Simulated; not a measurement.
# The 2H-MoTe2 bilayer (2H stacking) between two gates

Aim: screening and gap of the neutral 2H-MoTe2 bilayer (2H stacking) between oppositely charged gates.

Method: plane-wave DFT, PBEsol-D3(BJ), built-in PAW, in the first sound run; inputs show where later runs differ.

Most raw output is cut from this account.

### 1. The structure

The cell holds 6 atoms: 4 Te and 2 Mo. Cell: a = 3.550 Å, b = 3.550 Å, c = 52.648 Å, α = 90.0°, β = 90.0°, γ = 120.0°. Regions: layer 1: 2H-MoTe2, 3 atoms (2 Te and 1 Mo); layer 2: 2H-MoTe2, 3 atoms (2 Te and 1 Mo). Vacuum lies along c.

### 2. Relaxing the slab

The starting cell is a guess, so the in-plane lattice and the atoms are relaxed first, with the slab cut off from its images along the normal.

Contents of input.yaml:

```yaml
crystal:
  lattice:
    - [3.55, 0.0, 0.0]
    - [-1.775, 3.0743901834, 0.0]
    - [0.0, 0.0, 52.6482052597]
  atoms:
    - { symbol: Te, position: [0.3333333333, 0.6666666667, 0.3969745958] }
    - { symbol: Mo, position: [0.0, 0.0, 0.432817248] }
    - { symbol: Te, position: [0.3333333333, 0.6666666667, 0.4686599003] }
    - { symbol: Te, position: [0.0, 0.0, 0.5313400997] }
    - { symbol: Mo, position: [0.3333333333, 0.6666666667, 0.567182752] }
    - { symbol: Te, position: [0.0, 0.0, 0.6030254042] }
  periodic: [true, true, false]
kpoints:
  mp_grid: { grid: [12, 12, 1] }
hamiltonian:
  xc: pbesol
  dispersion: d3bj
scf:
  occupations: { method: fermi_dirac, width: 0.05 }
  convergence: { dr2_threshold: 1.0e-09 }
relax:
  f_tol: 0.004
  max_steps: 90
  cell: {}
output:
  write_potential: true
  write_density: true
  volumetric_format: npy
```

Run with:

```console
$ dft run input.yaml --threads 4 --pin off --max-ram 6144MiB --backend cpu --events-out ev --progress --plain --runs-dir out
```

Wall time 66 s (4 threads of Arm Neoverse V2, shared host); peak memory 1.4 GiB.

The steps of the relaxation:

```
step  energy less that of the first step (eV)  largest force component (eV/Å)  volume (Å³)
   1                                   0.0000                          1.4036       574.61
   2                                  -0.1855                          1.4295       554.40
   3                                  -0.4984                          0.1789       538.57
   4                                  -0.5018                          0.1959       537.41
   5                                  -0.5185                          0.0022       538.85
   6                                  -0.5185                          0.0011       539.15
  7*                                  -0.5167                          0.0013       539.15
```

Relaxation steps marked * repeat the geometry before them on a plane-wave basis chosen anew for their cell, so energy and pressure can jump there.

Forces are held to the 12 operations that the run works with; a distortion that breaks them can't arise in this run.

```
cell as run  before  after  change
      a (Å)   3.550  3.439  -3.1 %
      b (Å)   3.550  3.439  -3.1 %
```

The atoms that moved most (Å, along periodic axes as changes of fractional coordinates times the final cell, across vacuum about the mean position):

```
atom     dx     dy      dz  length
 Te6  0.000  0.000  -0.275   0.275
 Te1  0.000  0.000   0.275   0.275
 Mo2  0.000  0.000   0.203   0.203
 Mo5  0.000  0.000  -0.203   0.203
 Te4  0.000  0.000  -0.134   0.134
 Te3  0.000  0.000   0.134   0.134
```

Final coordinates:

```xyz
6
Lattice="3.4387 0.0000 0.0000 -1.7194 2.9780 0.0000 0.0000 0.0000 52.6482" Properties=species:S:1:pos:R:3
Te    0.0000    1.9854   21.1754
Mo    0.0000    0.0000   22.9896
Te    0.0000    1.9854   24.8076
Te    0.0000    0.0000   27.8406
Mo    0.0000    1.9854   29.6586
Te    0.0000    0.0000   31.4728
```

The lattice constant a goes from 3.550 to 3.439 Å.

### 3. Gated layer, displacement field 0

The slab is cut off from its images along the normal. Two sheets of opposite charge stand for the gates, so the stack stays neutral in a displacement field; barriers ahead of the sheets keep electrons from leaking to them. The uncharged case sets the zero.

The cell differs from the one that the last finished run ended in (c 52.648 → 51.097 Å).

Contents of input.yaml:

```yaml
crystal:
  lattice:
    - [3.4387329403, 0.0, 0.0]
    - [-1.7193664701, 2.9780300831, 0.0]
    - [0.0, 0.0, 51.097419824]
  atoms:
    - { symbol: Te, position: [0.3333333333, 0.6666666667, 0.3992373797] }
    - { symbol: Mo, position: [0.0, 0.0, 0.4347423601] }
    - { symbol: Te, position: [0.3333333333, 0.6666666667, 0.4703221438] }
    - { symbol: Te, position: [0.0, 0.0, 0.5296778562] }
    - { symbol: Mo, position: [0.3333333333, 0.6666666667, 0.5652576399] }
    - { symbol: Te, position: [0.0, 0.0, 0.6007626203] }
  periodic: [true, true, false]
  symmetry: { detect: true }
kpoints:
  mp_grid: { grid: [24, 24, 1] }
  band_path:
    path: [[0, 0, 0], [0.5, 0, 0], [0.33333333, 0.33333333, 0], [0, 0, 0]]
    npoints: 16
hamiltonian:
  xc: pbesol
  dispersion: d3bj
scf:
  occupations: { method: fermi_dirac, width: 0.02585 }
  convergence: { dr2_threshold: 1.0e-10 }
output:
  forces: true
  eigenvalues: true
  dos: { projected: true, e_range: [-3, 3], de: 0.01 }
  write_potential: true
  write_density: true
  volumetric_format: npy
  elf: true
external_charges:
  - { charge: 0, barrier: 10, axis: 3, height: 33.197, sigma: 0.25 }
  - { charge: 0, barrier: 10, axis: 3, height: 17.9, sigma: 0.25 }
```

The job ended after 90 s (4 threads; peak memory 2 GiB).

This step gave:

```yaml
gap_along_the_path: 0.6517 eV
smallest_direct_gap_along_the_path: 1.265 eV
gap_the_smaller_of_path_and_mesh: 0.6517 eV
potential_beyond_the_upper_barrier_and_gate_less_the_barrier_from_the_fermi_level: 3.790 eV
```

Running mean over a fixed 2.7 Å (it still follows the layers) of the planar mean; beyond a gate it holds the 10 eV model barrier. The electron's electrostatic potential energy less the Fermi level by z:

```
z (Å)  electron's electrostatic potential energy less the Fermi level (eV)
    4                                                                 13.8
    6                                                                 13.8
    8                                                                 13.8
   10                                                                 13.8
   12                                                                 13.8
   14                                                                 13.8
   16                                                                 13.8
   18                                                                 8.04
   20                                                                -1.66
   22                                                                -8.84
   24                                                                -3.41
   26                                                               -0.828
   28                                                                -7.53
   30                                                                -6.78
   32                                                                 1.65
   34                                                                 11.7
   36                                                                 13.8
   38                                                                 13.8
   40                                                                 13.8
   42                                                                 13.8
   44                                                                 13.8
   46                                                                 13.8
```

The density of states has structure finer than the step of the table below, so its rows give means over 0.2 eV, whole bins alone (the curve runs from -3 to 2.32 eV). Peaks (eV: height): -2.49: 10.2, -1.81: 11.3, -1.32: 10.7, -0.95: 11.3, 1.09: 17.4, 1.27: 13.0, 1.36: 12.7.

Density of states against energy, zero at the Fermi level of the run, which the smearing sets inside the gap; means over each step:

```
energy (eV)  density of states (states/eV a cell)
       -2.8                                  4.14
       -2.6                                  5.24
       -2.4                                  7.16
       -2.2                                  6.95
       -2.0                                  6.73
       -1.8                                  7.51
       -1.6                                  6.64
       -1.4                                  5.34
       -1.2                                  3.52
       -1.0                                  7.35
       -0.8                                  4.33
       -0.6                                  1.65
       -0.4                                 0.509
       -0.2                                     0
        0.0                                     0
        0.2                                     0
        0.4                                  1.21
        0.6                                  2.08
        0.8                                  4.80
        1.0                                  8.20
        1.2                                  7.65
        1.4                                  8.68
        1.6                                  6.47
        1.8                                  4.55
        2.0                                  6.02
        2.2                                  3.55
```

Projected DOS per atom over height of the atomic layer and energy from the Fermi level. Layers: Te Mo Te Te Mo Te from below.

Ten even steps from '0' (0.00 states/eV) to '9' (2.73 states/eV), each cell a mean:
```
121121
253352
241142
282282
291192
291192
051150
020020
000000
000000
000000
000000
131131
262262
141141
251152
252252
363363
353353
353353
232232
242242
```
Columns: height of the atomic layer (Å) from 20.4 to 30.7 (not evenly spaced); rows upwards: energy from the Fermi level (eV) from -2.98 to 2.32.

The electronic bands at the labelled points (eV, zero at the Fermi level of the run, which the smearing sets inside the gap):

```
  point  band 43  band 44  band 45  band 46  band 47  band 48  band 49  band 50
      Γ    -1.41    -1.37    -1.37    -0.32     2.65     2.65     2.83     2.83
halfway    -1.59    -1.53    -1.46    -1.40     0.86     1.15     1.56     1.70
      M    -1.51    -1.49    -0.89    -0.60     1.00     1.05     1.15     1.44
halfway    -2.54    -2.26    -0.95    -0.72     0.91     1.03     1.34     1.59
      K    -2.45    -2.45    -0.78    -0.56     0.71     0.71     0.73     1.46
halfway    -1.53    -1.48    -1.22    -1.07     0.43     0.91     1.29     1.37
      Γ    -1.41    -1.37    -1.37    -0.32     2.65     2.65     2.83     2.83
```

Force by atom:

```
atom  x (eV/Å)  y (eV/Å)  z (eV/Å)   size
 Te1     0.000     0.000     0.228  0.228
 Mo2     0.000     0.000     0.022  0.022
 Te3     0.000     0.000     0.000  0.000
 Te4     0.000     0.000     0.000  0.000
 Mo5     0.000     0.000    -0.022  0.022
 Te6     0.000     0.000    -0.229  0.229
```

Valence density in the ca plane at fractional y = 0.667, with atoms of Te and Mo within 0.2 Å of it. It is the smooth field of the valence electrons, not physical close to the nuclei.

Values in units of 1e0 e/Å³, 5 rows by 16 columns, each cell a mean:
```
0.0 0.0 0.0 0.0 0.0 0.0 0.1 0.2 0.3 0.4 0.2 0.1 0.1 0.4 0.4 0.2
0.0 0.0 0.0 0.0 0.0 0.0 0.2 0.4 0.3 0.3 0.4 0.3 0.1 0.3 0.4 0.4
0.0 0.0 0.0 0.0 0.0 0.1 1.3 5.5 0.5 0.3 3.6 3.3 0.2 0.1 0.3 3.4
0.0 0.0 0.0 0.0 0.0 0.1 2.0 9.4 0.5 0.3 6.1 5.6 0.2 0.1 0.3 4.6
0.0 0.0 0.0 0.0 0.0 0.0 0.4 1.1 0.4 0.3 0.8 0.7 0.1 0.2 0.3 1.1
```
Columns run along c (16.0 Å, from fractional 0.26 to 0.57 of the cell), rows up along a (3.4 Å). Atoms in or near the plane, at fractional coordinates: Te at (0.40, 0.33), Te at (0.47, 0.33), Mo at (0.57, 0.33).

ELF in the ca plane at fractional y = 0.667, with atoms of Te and Mo within 0.2 Å of it. It is the smooth field of the valence electrons, not physical close to the nuclei.

Ten even steps from '0' (0.00) to '9' (0.84), each cell a mean:
```
00000000000000001234443222224443211576556532
00000000000000000122332123213332102676556543
00000000000000024566664222235655421466666422
00000000000001378875556422366556752245664345
00000000000003699852135532454214773112343488
00000000000014799730014532442001684101222674
00000000000003799740014532453002684101232686
00000000000002589864346532465435772124553367
00000000000000246776666322356666631356665323
```
Columns run along c (16.0 Å, from fractional 0.26 to 0.57 of the cell), rows up along a (3.4 Å). Atoms in or near the plane, at fractional coordinates: Te at (0.40, 0.33), Te at (0.47, 0.33), Mo at (0.57, 0.33).

Electrostatic potential energy in the ca plane at fractional y = 0.667, with atoms of Te and Mo within 0.2 Å of it. With pseudopotentials it is smooth inside the atoms' cores, unlike the true potential.

Ten even steps from '0' (-26 eV) to '9' (12 eV), each cell a mean:
```
99999999999997666665555432455555666643124555
99999999999997666666655422355666666542124566
99999999999997666654455443455445566654334554
99999999999997666520014555542001456665555310
99999999999997665227831455521784156666654000
99999999999997665159980456515998146666653000
99999999999997665149970456513997146666653000
99999999999997666412302555530231256665554200
99999999999997666542234544554223566654445432
```
Columns run along c (16.0 Å, from fractional 0.26 to 0.57 of the cell; values clipped at the 3rd and 97th percentile), rows up along a (3.4 Å). Atoms in or near the plane, at fractional coordinates: Te at (0.40, 0.33), Te at (0.47, 0.33), Mo at (0.57, 0.33).

The gap, the smaller of path and mesh, is 0.652 eV.

### 4. Gated layer, displacement field 1.81 V/nm

input.yaml, as its differences from that of step 3:

```diff
@@ -28,3 +28,2 @@
   eigenvalues: true
-  dos: { projected: true, e_range: [-3, 3], de: 0.01 }
   write_potential: true
@@ -32,5 +31,6 @@
   volumetric_format: npy
-  elf: true
 external_charges:
   - { charge: 0, barrier: 10, axis: 3, height: 33.197, sigma: 0.25 }
+  - { charge: -0.010241, axis: 3, height: 34.697, sigma: 0.33 }
   - { charge: 0, barrier: 10, axis: 3, height: 17.9, sigma: 0.25 }
+  - { charge: 0.010241, axis: 3, height: 16.4, sigma: 0.33 }
```

The job ended after 91 s (4 threads; peak memory 1.8 GiB; 6 min of CPU time).

Numbers from this step:

* gap along the path: 0.6486 eV
* smallest direct gap along the path: 1.220 eV
* gap, the smaller of path and mesh: 0.6486 eV
* potential beyond the upper barrier and gate, less the barrier, from the Fermi level: 4.343 eV

The electronic bands at the labelled points (eV, zero at the Fermi level of the run, which the smearing sets inside the gap):

```
  point  band 43  band 44  band 45  band 46  band 47  band 48  band 49  band 50
      Γ    -1.43    -1.35    -1.35    -0.32     2.65     2.65     2.83     2.83
halfway    -1.58    -1.55    -1.44    -1.40     0.85     1.15     1.55     1.70
      M    -1.54    -1.45    -0.89    -0.60     0.98     1.07     1.15     1.45
halfway    -2.54    -2.26    -0.95    -0.71     0.90     1.04     1.34     1.58
      K    -2.48    -2.41    -0.79    -0.55     0.67     0.73     0.75     1.47
halfway    -1.55    -1.46    -1.23    -1.06     0.43     0.92     1.28     1.37
      Γ    -1.43    -1.35    -1.35    -0.32     2.65     2.65     2.83     2.83
```

Force by atom:

```
atom  x (eV/Å)  y (eV/Å)  z (eV/Å)   size
 Te1     0.000     0.000     0.249  0.249
 Mo2     0.000     0.000    -0.002  0.002
 Te3     0.000     0.000     0.013  0.013
 Te4     0.000     0.000     0.012  0.012
 Mo5     0.000     0.000    -0.047  0.047
 Te6     0.000     0.000    -0.206  0.206
```

The gap, the smaller of path and mesh, is 0.649 eV.

### 5. Gated layer, displacement field -1.81 V/nm

input.yaml, as its differences from that of step 4:

```diff
@@ -33,4 +33,4 @@
   - { charge: 0, barrier: 10, axis: 3, height: 33.197, sigma: 0.25 }
-  - { charge: -0.010241, axis: 3, height: 34.697, sigma: 0.33 }
+  - { charge: 0.010241, axis: 3, height: 34.697, sigma: 0.33 }
   - { charge: 0, barrier: 10, axis: 3, height: 17.9, sigma: 0.25 }
-  - { charge: 0.010241, axis: 3, height: 16.4, sigma: 0.33 }
+  - { charge: -0.010241, axis: 3, height: 16.4, sigma: 0.33 }
```

Wall time 91 s (4 threads); peak memory 1.8 GiB; 6 min of CPU time.

The gap, the smaller of path and mesh, is 0.649 eV.

### 6. Gated layer, displacement field 3.62 V/nm

input.yaml, as its differences from that of step 5:

```diff
@@ -33,4 +33,4 @@
   - { charge: 0, barrier: 10, axis: 3, height: 33.197, sigma: 0.25 }
-  - { charge: 0.010241, axis: 3, height: 34.697, sigma: 0.33 }
+  - { charge: -0.020481, axis: 3, height: 34.697, sigma: 0.33 }
   - { charge: 0, barrier: 10, axis: 3, height: 17.9, sigma: 0.25 }
-  - { charge: -0.010241, axis: 3, height: 16.4, sigma: 0.33 }
+  - { charge: 0.020481, axis: 3, height: 16.4, sigma: 0.33 }
```

Elapsed: 93 s, on 4 threads; peak memory 1.7 GiB; 6.1 min of CPU time.

The gap, the smaller of path and mesh, is 0.639 eV.

### 7. Gated layer, displacement field -3.62 V/nm

input.yaml, as its differences from that of step 6:

```diff
@@ -28,2 +28,3 @@
   eigenvalues: true
+  dos: { projected: true, e_range: [-3, 3], de: 0.01 }
   write_potential: true
@@ -31,6 +32,7 @@
   volumetric_format: npy
+  elf: true
 external_charges:
   - { charge: 0, barrier: 10, axis: 3, height: 33.197, sigma: 0.25 }
-  - { charge: -0.020481, axis: 3, height: 34.697, sigma: 0.33 }
+  - { charge: 0.020481, axis: 3, height: 34.697, sigma: 0.33 }
   - { charge: 0, barrier: 10, axis: 3, height: 17.9, sigma: 0.25 }
-  - { charge: 0.020481, axis: 3, height: 16.4, sigma: 0.33 }
+  - { charge: -0.020481, axis: 3, height: 16.4, sigma: 0.33 }
```

It took 100 s on 4 threads; peak memory 2 GiB; 6.6 min of CPU time.

The gap, the smaller of path and mesh, is 0.639 eV.

### 8. Gated layer, displacement field 5.43 V/nm

input.yaml, as its differences from that of step 7:

```diff
@@ -35,4 +35,4 @@
   - { charge: 0, barrier: 10, axis: 3, height: 33.197, sigma: 0.25 }
-  - { charge: 0.020481, axis: 3, height: 34.697, sigma: 0.33 }
+  - { charge: -0.030722, axis: 3, height: 34.697, sigma: 0.33 }
   - { charge: 0, barrier: 10, axis: 3, height: 17.9, sigma: 0.25 }
-  - { charge: -0.020481, axis: 3, height: 16.4, sigma: 0.33 }
+  - { charge: 0.030722, axis: 3, height: 16.4, sigma: 0.33 }
```

It took 97 s on 4 threads; peak memory 2 GiB; 6.4 min of CPU time.

Running mean over a fixed 2.7 Å (it still follows the layers) of the planar mean; beyond a gate it holds the 10 eV model barrier. Table of electron's electrostatic potential energy less the Fermi level by z:

```
z (Å)  electron's electrostatic potential energy less the Fermi level (eV)
    4                                                                 12.2
    6                                                                 12.2
    8                                                                 12.2
   10                                                                 12.2
   12                                                                 12.2
   14                                                                 12.2
   16                                                                 12.3
   18                                                                 7.25
   20                                                                -1.85
   22                                                                -8.95
   24                                                                -3.48
   26                                                               -0.788
   28                                                                -7.42
   30                                                                -6.64
   32                                                                 2.05
   34                                                                 13.0
   36                                                                 15.5
   38                                                                 15.5
   40                                                                 15.5
   42                                                                 15.5
   44                                                                 15.5
   46                                                                 15.5
```

The gap, the smaller of path and mesh, is 0.624 eV.

[end of part 1 of 2]

[Logs are printed without paths, hosts, clocks, repeated set-up lines and the standing remarks that a program may print on its own settings, such as how far it seeks lower states.]

[Hosts, paths, dates, database ids (printed as entryN), source tags and the programs' standing remarks are cut or masked in the printed files.]

[Maps of the electrostatic potential energy from the program leave out the sawtooth potential of an applied field or a dipole correction, so their vacuum need not be flat; planar profiles and work functions include it.]
